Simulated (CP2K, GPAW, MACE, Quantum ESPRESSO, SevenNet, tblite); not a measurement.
# Predicting plane-wave site energies from MACE MPA-0 medium: P in place of N in random wurtzite alloy of AlN and GaN (72 atoms)

The cell holds 72 atoms: 32 Ga, 36 N and 4 Al. Its edges and angles: a = 9.541 Å, b = 9.541 Å, c = 10.325 Å, α = 90.0°, β = 90.0°, γ = 120.0°. It derives from AlN (wurtzite), repeated 3×3×2. Wurtzite AlN, 3 x 3 x 2 conventional cells, 32 of 36 Al sites given to Ga at random (x = 0.889), lattice by Vegard's rule (a = 3.18 Å, c = 5.162 Å); not relaxed, displaced by a Gaussian of 0.02 Å. Then the atoms were relaxed with MACE MPA-0 medium in the fixed cell.

Calculated with Quantum ESPRESSO 7.5: PBE; plane waves, SSSP efficiency, 70/560 Ry; k-points Γ. The cheaper level is MACE MPA-0 medium, trained on PBE(+U) plane-wave data, no dispersion term. Each row is one cell with P in place of N, relaxed with MACE MPA-0 medium; both levels solve the same cells, and energies are counted from site N72 at each level.

```
energy from MACE MPA-0 medium (eV)  energy from plane waves (eV)  site
                             0.000                             0   N72
                             0.081                             ?     ?
                             0.107                        0.1266    N4
                             0.230                        0.4226   N18
                             0.426                        0.7256   N14
```

Task: Fit a straight line to the rows given and interpolate to the withheld row.

Worked fit:

Take u as the energy from MACE MPA-0 medium and v as that from plane waves.

| u (eV) | v (eV) |
| --- | --- |
| 0 | 0 |
| 0.106916 | 0.126636 |
| 0.229934 | 0.422640 |
| 0.426182 | 0.725558 |

With n = 4: mean u = 0.190758, mean v = 0.318709, Σ(u − ū)² = 0.10038, Σ(u − ū)(v − v̄) = 0.17675. Slope b = 0.17675 / 0.10038 = 1.7609; intercept a = v̄ − b ū = -0.017196.

At the withheld site u = 0.08078, and v = a + b u.

Prediction at 0.081: 0.1250 eV. The run gave 0.1219 eV, so the fit is high by 0.0032 eV (2.6 % of the value).

The slope of 1.8 says that MACE MPA-0 medium compresses the spread of the sites. Taken as it stands, without the line, its value misses the withheld site by 0.041 eV. Among the rows given, the largest miss of the fit is at 0.107, by 0.044 eV (6.1 % of the range of the table).

Limits: Few sites, one cell. The geometries are those of MACE MPA-0 medium, not of DFT.

Measured cost of this study's runs, whether or not they are used above (72 atoms), on shared hosts:

| program | run | level | formula | k-mesh | basis | hardware | runs | wall time |
| --- | --- | --- | --- | --- | --- | --- | --- | --- |
| Quantum ESPRESSO's pw.x | SCF | PBE | AlGa8N9 | 1×1×1 | – | 4 MPI ranks of Arm Neoverse V1 | 1 | 5.1 min |
| Quantum ESPRESSO's pw.x | SCF | PBE | Al4Ga32PN35 | 1×1×1 | – | 4 MPI ranks of Arm Neoverse V1 | 5 | 6.8 to 7.6 min each |

[Logs are printed without paths, hosts, clocks, repeated set-up lines and the standing remarks that a program may print on its own settings, such as how far it seeks lower states.]

[Hosts, paths, dates, database ids (printed as entryN), source tags and the programs' standing remarks are cut or masked in the printed files.]
